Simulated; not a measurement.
**How much does Ni in Al(111), 2x2 scatter?**

The cell holds 44 atoms: 43 Al and 1 Ni. Cell: a = 5.725 Å, b = 5.725 Å, c = 25.761 Å, α = 86.8°, β = 93.2°, γ = 120.0°. It derives from Al. Regions: lead, 24 atoms (24 Al); scattering region, 20 atoms (19 Al and 1 Ni). The structure is stacked along c, and the current runs across the ab planes.

* method: plane-wave DFT, PBE, PAW files, collinear spin; relaxation with the lead's layers held; PAW set soft_1 (and 2 further levels or steps)
* program: unnamed code
* settings of one run: cutoff 420 eV, 5×5×1 k-mesh, Fermi-Dirac occupations, smearing width 0.1 eV, face Al(111), defect Ni, site substitutional, lateral cell 2x2, PAW set soft 1, starting moments on Ni, summing to 1 μB
* cost: 3 runs, 17 min in all on 4 threads of Arm Neoverse V2, shared host (the runs of this entry)
* notes: The program’s warnings: seeded moment not kept. One magnetic start was tried, and the two spins conduct in parallel without mixing.
* share of channels that pass, rigid: 0.749
* area resistance, rigid: 0.222 fΩ m²
* resistivity per at.% from the area resistance, times 3/4, rigid: 2.85 µΩ cm
* share of channels that pass, relaxed: 0.760
* area resistance, relaxed: 0.211 fΩ m²
* resistivity per at.% from the area resistance, times 3/4, relaxed: 2.70 µΩ cm

The plane of defects adds 0.21 fΩ m². Scaled to one atomic per cent that is 3.6 µΩ cm as it stands and 2.7 with the factor 3/4 for isotropic scattering on a spherical Fermi surface; with the reflection in place of the resistance taken as linear in the density it would be 2.1. These are rough estimates of the dilute value, not bounds. One Ni in each 2x2 cell reflects 24 % of the lead's channels.

[Hosts, paths, dates, database ids (printed as entryN), source tags and the programs' standing remarks are cut or masked in the printed files.]
